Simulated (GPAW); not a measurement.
### Work function of puckered GeS monolayer at several levels

The cell holds 4 atoms: 2 Ge and 2 S. Its edges and angles: a = 4.426 Å, b = 3.666 Å, c = 16.560 Å, α = 90.0°, β = 90.0°, γ = 90.0°. Vacuum lies along c.

| Item | Value |
| --- | --- |
| method | GPAW, PAW setups; slab in vacuum (and 2 further levels or steps) |
| program | GPAW 26.7.0 |
| settings of one run | mode pw, cutoff 400 eV, PBE, k mesh (6, 8), fermi-dirac smearing, smearing width 0.05 eV, nbands 200, dipole on, probe 4.8 Å, vac 7 Å |
| cost | 9 runs, 14 min in all on 1 thread of Arm Neoverse V1, shared host (the runs of this entry) |
| notes | Work functions of a gapped slab move with the place of the Fermi level in the gap; over the runs without a planted fault the highest filled level on the mesh lies 5.01 (revPBE) to 5.41 eV (vdW-DF2) under the upper vacuum level. The layer’s cell and atoms come from the relaxation; spin-orbit coupling and temperature are left out. |
| work function, both faces (Fermi level placed in the gap by the smearing) | 4.20 eV |
| ionisation energy from the upper face (highest filled level on the mesh) | 5.09 eV |
| electron affinity from the upper face (lowest empty Kohn-Sham level on the mesh) | 3.33 eV |
| dipole along the normal | 0.0010 e Å, near the numerical noise |

With plane waves and PBE the ionisation energy from the upper face is 5.09 eV and the Kohn-Sham electron affinity 3.33 eV. The levels nearest the Fermi level on the mesh lie 1.76 eV apart, so the slab is gapped there: the smearing puts the Fermi level inside the gap, and from either face the ionisation energy is the work function plus 0.89 eV. Both are Kohn-Sham levels on the mesh, and semilocal gaps are too small, so the affinity tends to come out too large and the ionisation energy too small.

[Hosts, paths, dates, database ids (printed as entryN), source tags and the programs' standing remarks are cut or masked in the printed files.]
